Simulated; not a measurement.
# Ba on Al(110), longbridge start, 2x2 cell: work function, bands and core levels, part 2 of 5

Wanted: core-level shifts and unfolded surface bands for Ba on Al(110), longbridge start, 2x2 cell. Spin–orbit coupling is left out of the bands throughout.

DFT, PBE, plane-wave PAW, default files, scalar-relativistic.

So far, work function, upper face (eV): step 2 (the clean face) 3.95.

**3. Relaxation**

System of this step: BaAl20. The cell holds 21 atoms: 1 Ba and 20 Al. Cell: a = 8.080 Å, b = 5.713 Å, c = 22.813 Å, α = 90.0°, β = 90.0°, γ = 90.0°. It derives from Al. How the cell was made: adsorbate; added: Ba; site: longbridge; coverage 0.25 monolayer; cell: 2x2; on one face. Regions: ad, 1 atom (1 Ba); L1, 4 atoms (4 Al); L2, 4 atoms (4 Al); L3, 4 atoms (4 Al); rest, 8 atoms (8 Al). Vacuum lies along c.

Levels and vacuum steps follow bond lengths, so the atoms are relaxed first. 12 atoms are held to stand for the bulk. A dipole correction cancels the field between unlike faces.

File input.yaml:

```yaml
crystal:
  lattice:
    - [8.08, 0.0, 0.0]
    - [0.0, 5.713422792, 0.0]
    - [0.0, 0.0, 22.813422792]
  atoms:
    - { symbol: Ba, position: [0.251920264, 0.0, 0.671246175] }
    - { symbol: Al, position: [0.0, 0.0, 0.579195104] }
    - { symbol: Al, position: [0.5, 0.0, 0.579195104] }
    - { symbol: Al, position: [0.0, 0.5, 0.579195104] }
    - { symbol: Al, position: [0.5, 0.5, 0.579195104] }
    - { symbol: Al, position: [0.25, 0.25, 0.516584784] }
    - { symbol: Al, position: [0.75, 0.25, 0.516584784] }
    - { symbol: Al, position: [0.25, 0.75, 0.516584784] }
    - { symbol: Al, position: [0.75, 0.75, 0.516584784] }
    - { symbol: Al, position: [0.0, 0.0, 0.453974465] }
    - { symbol: Al, position: [0.5, 0.0, 0.453974465] }
    - { symbol: Al, position: [0.0, 0.5, 0.453974465] }
    - { symbol: Al, position: [0.5, 0.5, 0.453974465] }
    - { symbol: Al, position: [0.25, 0.25, 0.391364145] }
    - { symbol: Al, position: [0.75, 0.25, 0.391364145] }
    - { symbol: Al, position: [0.25, 0.75, 0.391364145] }
    - { symbol: Al, position: [0.75, 0.75, 0.391364145] }
    - { symbol: Al, position: [0.0, 0.0, 0.328753825] }
    - { symbol: Al, position: [0.5, 0.0, 0.328753825] }
    - { symbol: Al, position: [0.0, 0.5, 0.328753825] }
    - { symbol: Al, position: [0.5, 0.5, 0.328753825] }
kpoints:
  mp_grid: { grid: [4, 6, 1] }
scf:
  occupations: { method: fermi_dirac, width: 0.05 }
  n_extra_bands: 16
hamiltonian:
  xc: pbe
  pseudopotentials: { kind: paw }
output:
  forces: true
  write_potential: true
  volumetric_format: []
efield:
  axis: 3
  dipole_correction: true
relax:
  f_tol: 0.03
  max_steps: 45
  constraints: [{ sites: [9, 10, 11, 12, 13, 14, 15, 16, 17, 18, 19, 20] }]
```

Started as:

```sh
dft run input.yaml --threads 4 --pin off --max-ram 12288MiB --backend cpu --events-out ev --progress --plain --runs-dir out
```

Numbers of over 12 decimals in the logs are rounded to 6 here.

The log of the run:

```text
[...]
Crystal: 21 atoms, lattice volume = 1053.169 Å³
Basis set: ecut = 420 eV, 20721 PW (Γ), exchange–correlation on 120×80×320 points (8 copies of the dense FFT grid, shifted against one another)
Bands: 51, of which v1, the nominal top of the filled ones, is band 35 counted from 1 (34 counted from 0)
Symmetry: 2 space group operations
[...]
k-points: 12 of 24 (time reversal used)
[...]
SCF iter   1: F=—  HF=-16694.549009 eV  |F-HF|=—  |Δ(HF+E_count)|=         —  Δρ=1.57e-3  dr2=5.48e-1  ethr=1.77e-3  p=0.615 e·Å  D=1.06e-1 V/Å  ΔV_dip=-2.41 eV  dr2_dipole=3.47e-1  V_vac-E_F(+/−)=1.56/3.97 eV  ⟨swp⟩=16.4  Hψ=4997  notcnv=0  defer=4
[...]
SCF iter   6: F=-16694.532438 eV  HF=-16694.532440 eV  |F-HF|=1.58e-6  |Δ(HF+E_count)|=   6.22e-6  Δρ=7.62e-6  dr2=3.07e-6  ethr=3.21e-8  p=0.525 e·Å  D=9.02e-2 V/Å  ΔV_dip=-2.06 eV  dr2_dipole=1.85e-7  V_vac-E_F(+/−)=1.87/3.93 eV  ⟨swp⟩=13.8  Hψ=6023  notcnv=0
WARN: efield: at this solve's end the planar-averaged density reaches 1.57e-5 e/Å³ inside the ramp window [0.9062, 0.0938] (bound 1e-5 e/Å³); the window's nearer edge stands 5.36 Å from this solve's nearest atom along the axis. Its work functions, free energy, forces, stress, dipole, levels and responses can be off, and this figure does not tell by how much. A short vacuum, a low `basis.ecutwfc` or `basis.ecutrho_ratio` and negative occupations (`scf.occupations.method`) can put density there. See the manual's quickstart, § The vacuum guard
SCF 1 converged in 6 iterations: F = -16694.532438 eV  dr2 = 3.07e-6
[...]
relax step   1: F+E_penalty+E_count = -16694.53243808 eV  Δ(F+E_penalty+E_count) = +0.000e0 eV  max|allowed force component| = 1.192e0 eV/Å  Δτ_max = 0.0000 Å  (6 SCF iters, dr2 threshold 2.25e-5 eV, accepted)
[...]
SCF iter   5: F=-16694.904766 eV  HF=-16694.904818 eV  |F-HF|=5.19e-5  |Δ(HF+E_count)|=   6.75e-5  Δρ=4.46e-5  dr2=8.42e-5  ethr=1.27e-7  p=0.531 e·Å  D=9.12e-2 V/Å  ΔV_dip=-2.08 eV  dr2_dipole=1.51e-5  V_vac-E_F(+/−)=1.85/3.93 eV  ⟨swp⟩=15.2  Hψ=6808  notcnv=0
[...]
SCF 2 converged in 5 iterations: F = -16694.904766 eV  dr2 = 8.42e-5
  Residual-converged pass: ⟨swp⟩=1.0  Hψ=660  notcnv=0  max |occ|·‖R‖ = 7.1e-9 eV (tolerance 1.0e-8 eV)  dr2=8.42e-5  dr2_onsite=5.38e-7  max |Δocc| = 3.2e-10
relax step   2: F+E_penalty+E_count = -16694.90476588 eV  Δ(F+E_penalty+E_count) = -3.723e-1 eV  max|allowed force component| = 2.616e-1 eV/Å  Δτ_max = 0.1946 Å  (5 SCF iters, dr2 threshold 8.88e-5 eV, accepted)
SCF iter   1: F=—  HF=-16694.986153 eV  |F-HF|=—  |Δ(HF+E_count)|=         —  Δρ=1.26e-3  dr2=3.43e-2  ethr=2.51e-3  p=0.531 e·Å  D=9.12e-2 V/Å  ΔV_dip=-2.08 eV  dr2_dipole=4.33e-4  V_vac-E_F(+/−)=1.87/3.95 eV  ⟨swp⟩=4.4  Hψ=1718  notcnv=0  defer=4
[...]
SCF iter   6: F=-16694.980266 eV  HF=-16694.980267 eV  |F-HF|=5.71e-7  |Δ(HF+E_count)|=   4.86e-7  Δρ=5.77e-6  dr2=1.43e-6  ethr=6.11e-9  p=0.530 e·Å  D=9.10e-2 V/Å  ΔV_dip=-2.08 eV  dr2_dipole=1.26e-7  V_vac-E_F(+/−)=1.87/3.95 eV  ⟨swp⟩=14.8  Hψ=5595  notcnv=0
[...]
SCF 3 converged in 6 iterations: F = -16694.980266 eV  dr2 = 1.43e-6
relax step   3: F+E_penalty+E_count = -16694.98026605 eV  Δ(F+E_penalty+E_count) = -7.550e-2 eV  max|allowed force component| = 1.464e-1 eV/Å  Δτ_max = 0.0899 Å  (6 SCF iters, dr2 threshold 4.28e-6 eV, accepted)
[...]
relax step   4: F+E_penalty+E_count = -16694.99716806 eV  Δ(F+E_penalty+E_count) = -1.690e-2 eV  max|allowed force component| = 4.463e-2 eV/Å  Δτ_max = 0.0777 Å  (6 SCF iters, dr2 threshold 1.34e-6 eV, accepted)
SCF iter   1: F=—  HF=-16694.999781 eV  |F-HF|=—  |Δ(HF+E_count)|=         —  Δρ=2.95e-4  dr2=2.83e-3  ethr=3.71e-5  p=0.528 e·Å  D=9.07e-2 V/Å  ΔV_dip=-2.07 eV  dr2_dipole=3.42e-6  V_vac-E_F(+/−)=1.90/3.97 eV  ⟨swp⟩=3.0  Hψ=1486  notcnv=0  defer=24
[...]
SCF iter   6: F=-16694.999428 eV  HF=-16694.999428 eV  |F-HF|=3.88e-8  |Δ(HF+E_count)|=   2.54e-8  Δρ=1.02e-6  dr2=6.19e-8  ethr=1.43e-10  p=0.529 e·Å  D=9.09e-2 V/Å  ΔV_dip=-2.07 eV  dr2_dipole=1.52e-8  V_vac-E_F(+/−)=1.89/3.97 eV  ⟨swp⟩=13.3  Hψ=4942  notcnv=0
SCF 5 converged in 6 iterations: F = -16694.999428 eV  dr2 = 6.19e-8
relax step   5: F+E_penalty+E_count = -16694.99942836 eV  Δ(F+E_penalty+E_count) = -2.260e-3 eV  max|allowed force component| = 1.036e-2 eV/Å  Δτ_max = 0.0270 Å  (6 SCF iters, accepted)
NSCF: frozen V_eff on 12 k-points
the band table was solved once a step of the walk had ended and its energy, with any forces and stress, was formed, with the checks that follow a solve (4660 applications of the Hamiltonian). They found nothing against the state; the energy, forces and stress were not computed again (output.eigenvalues in the input reference)
[...]
SCF converged after 6 iterations
Free energy (F): -16694.999428 eV
[...]
Internal energy: -16694.902704 eV  (E = F + TS)
E sigma→0 (E₀):  -16694.951066 eV
Entropy (-TS):   -0.096725 eV (-4.606 meV/atom)
Fermi energy:    1.010284 eV
Dipole field:    D = 0.090948 V/Å  (p = 0.529333 e·Å, saw-weighted, corrected)
Work function:   Φ+ = 1.8926 eV   Φ− = 3.9676 eV
[...]
--- Forces (eV/Å), atoms counted from 1 ---
  atom   1  Ba    -0.00008333     0.00000000     0.00577040
  atom   2  Al    -0.01024859     0.00000000     0.00905926
  atom   3  Al     0.01035916     0.00000000     0.00898179
  atom   4  Al    -0.00087626     0.00000000     0.00643799
  atom   5  Al     0.00089358     0.00000000     0.00637396
  atom   6  Al    -0.00001261    -0.00095817    -0.00362524
  atom   7  Al    -0.00000529     0.00094151    -0.00235960
  atom   8  Al    -0.00001261     0.00095817    -0.00362524
  atom   9  Al    -0.00000529    -0.00094151    -0.00235960
  atom  10  Al    -0.06805664     0.00000000    -0.22332979
  atom  11  Al     0.06805837     0.00000000    -0.22335400
  atom  12  Al     0.30974797     0.00000000     0.07607936
  atom  13  Al    -0.30975733     0.00000000     0.07609699
  atom  14  Al     0.00000395     0.03138044    -0.08899016
  atom  15  Al    -0.00000343    -0.13127925    -0.22826529
  atom  16  Al     0.00000395    -0.03138044    -0.08899016
  atom  17  Al    -0.00000343     0.13127925    -0.22826529
  atom  18  Al    -0.04117309     0.00000000     0.21263969
  atom  19  Al     0.04117289     0.00000000     0.21263296
  atom  20  Al     0.05267919     0.00000000     0.23948488
  atom  21  Al    -0.05268066     0.00000000     0.23948171
  max |Σ_I F_I| component: 1.25e-4 eV/Å
--- Band table (eV; the first three rows and the last of 12) ---
  k-point 0: bands = [... 31 lower, -0.0289, 0.1074, 0.1969, 0.5512, 1.0111, 1.2071, 1.4277, 1.4515, ... 12 higher]
  k-point 1: bands = [... 31 lower, 0.1432, 0.3112, 0.3448, 0.5567, 0.6452, 0.9560, 1.3251, 1.5159, ... 12 higher]
  k-point 2: bands = [... 31 lower, 0.3937, 0.5026, 0.5416, 0.6590, 1.1224, 1.5065, 1.6987, 1.8212, ... 12 higher]
  k-point 11: bands = [... 31 lower, 0.3097, 0.5550, 0.7902, 0.8186, 0.8565, 1.5955, 1.8645, 1.9154, ... 12 higher]
--- Relaxed structure (5 steps of the walk, 5 accepted, 0 SCFs on fresh bases) ---
  F+E_penalty+E_count = -16694.99942836 eV   max|allowed force component| = 1.036e-2 eV/Å
  atoms:
    - { symbol: Ba, position: [0.250002, 0.0, 0.663331] }
    - { symbol: Al, position: [-0.039158, 0.0, 0.573136] }
    - { symbol: Al, position: [0.539156, 0.0, 0.573136] }
    - { symbol: Al, position: [0.012483, 0.500000, 0.583073] }
    - { symbol: Al, position: [0.487514, 0.500000, 0.583075] }
    - { symbol: Al, position: [0.250001, 0.245762, 0.518629] }
    - { symbol: Al, position: [0.749999, 0.267075, 0.513590] }
    - { symbol: Al, position: [0.250001, 0.754238, 0.518629] }
    - { symbol: Al, position: [0.749999, 0.732925, 0.513590] }
    - { symbol: Al, position: [0.0, 0.0, 0.453974] }
    - { symbol: Al, position: [0.500000, 0.0, 0.453974] }
    - { symbol: Al, position: [0.0, 0.500000, 0.453974] }
    - { symbol: Al, position: [0.500000, 0.500000, 0.453974] }
    - { symbol: Al, position: [0.250000, 0.250000, 0.391364145] }
    - { symbol: Al, position: [0.750000, 0.250000, 0.391364145] }
    - { symbol: Al, position: [0.250000, 0.750000, 0.391364145] }
    - { symbol: Al, position: [0.750000, 0.750000, 0.391364145] }
    - { symbol: Al, position: [0.0, 0.0, 0.328754] }
    - { symbol: Al, position: [0.500000, 0.0, 0.328754] }
    - { symbol: Al, position: [0.0, 0.500000, 0.328754] }
    - { symbol: Al, position: [0.500000, 0.500000, 0.328754] }
```

It took 38 s on 4 threads of Intel Xeon 6975P-C (Granite Rapids), shared host; peak memory 1.7 GiB; 2.4 min of CPU time.

Relaxation path:

```csv
step,energy less that of the first step (eV),largest force component (eV/Å)
1,0.0000,1.1920
2,-0.3723,0.2616
3,-0.4478,0.1464
4,-0.4647,0.0446
5,-0.4670,0.0104
```

Forces are held to the 2 operations that the run works with; a distortion that breaks them can't arise in this run.

The atoms that moved most (Å):

```csv
atom,dx,dy,dz,length
Al2,-0.316,0.000,-0.138,0.345
Al3,0.316,0.000,-0.138,0.345
Ba1,-0.015,0.000,-0.181,0.181
Al5,-0.101,0.000,0.089,0.134
Al4,0.101,0.000,0.088,0.134
Al7,0.000,0.098,-0.068,0.119
Al9,0.000,-0.098,-0.068,0.119
Al8,0.000,0.024,0.047,0.053
```

This step gave:

- free energy: -16694.9994 eV
- energy at zero smearing: -16694.9511 eV
- smearing term TS: 0.09672 eV
- Fermi energy: 1.010 eV
- symmetry operations: 2
- work function, upper face: 1.893 eV
- work function, lower face: 3.967 eV

The relaxation ends 22 meV an atom lower, with a largest force component of 0.010 eV/Å on the free atoms. For the work function, upper face, step 2 gave 3.95 eV; this run, with 21 atoms, gives 1.89 eV (-52 %).

(Continued in part 3 of 5.)

[Logs are printed without paths, hosts, clocks, repeated set-up lines and the standing remarks that a program may print on its own settings, such as how far it seeks lower states.]

[Hosts, paths, dates, database ids (printed as entryN), source tags and the programs' standing remarks are cut or masked in the printed files.]

[Maps of the electrostatic potential energy from the program leave out the sawtooth potential of an applied field or a dipole correction, so their vacuum need not be flat; work functions include it.]
